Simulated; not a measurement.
## H in Nb(100), 2x2: scattering by a point defect

The cell holds 73 atoms: 72 Nb and 1 H. Cell: a = 6.613 Å, b = 6.613 Å, c = 29.757 Å, α = 90.0°, β = 90.0°, γ = 90.0°. It derives from Nb. Regions: lead, 40 atoms (40 Nb); scattering region, 33 atoms (32 Nb and 1 H). The structure is stacked along c, and the current runs across the ab planes.

```yaml
method: plane-wave DFT, PBE, PAW files; relaxation with the lead's layers held; PAW set soft_1 (and 2 further levels or steps)
program: unnamed code
settings_of_one_run: cutoff 420 eV, 4×4×1 k-mesh, Fermi-Dirac occupations, smearing width 0.1 eV, face Nb(100), defect H, site octahedral interstitial, lateral cell 2x2, PAW set soft 1
cost: 3 runs, 42 min in all on 4 threads of Arm Neoverse V1, shared host (the runs of this entry)
notes: This run has no spin polarisation although its electron count is odd. The program’s warnings: slots ram shed and symmetry narrowed by constraints.
share_of_channels_that_pass_rigid: 0.952
area_resistance_rigid: 0.0262 fΩ m²
resistivity_per_at_from_the_area_resistance_times_3_over_4_rigid: 0.476 µΩ cm
share_of_channels_that_pass_relaxed: 0.865
area_resistance_relaxed: 0.0823 fΩ m²
resistivity_per_at_from_the_area_resistance_times_3_over_4_relaxed: 1.49 µΩ cm
```

The plane of defects adds 0.082 fΩ m². Scaled to one atomic per cent that is 2.0 µΩ cm as it stands and 1.5 with the factor 3/4 for isotropic scattering on a spherical Fermi surface. These are rough estimates of the dilute value, not bounds. One H in each 2x2 cell reflects 14 % of the lead's channels.

[Logs are printed without paths, hosts, clocks, repeated set-up lines and the standing remarks that a program may print on its own settings, such as how far it seeks lower states.]

[Hosts, paths, dates, database ids (printed as entryN), source tags and the programs' standing remarks are cut or masked in the printed files.]
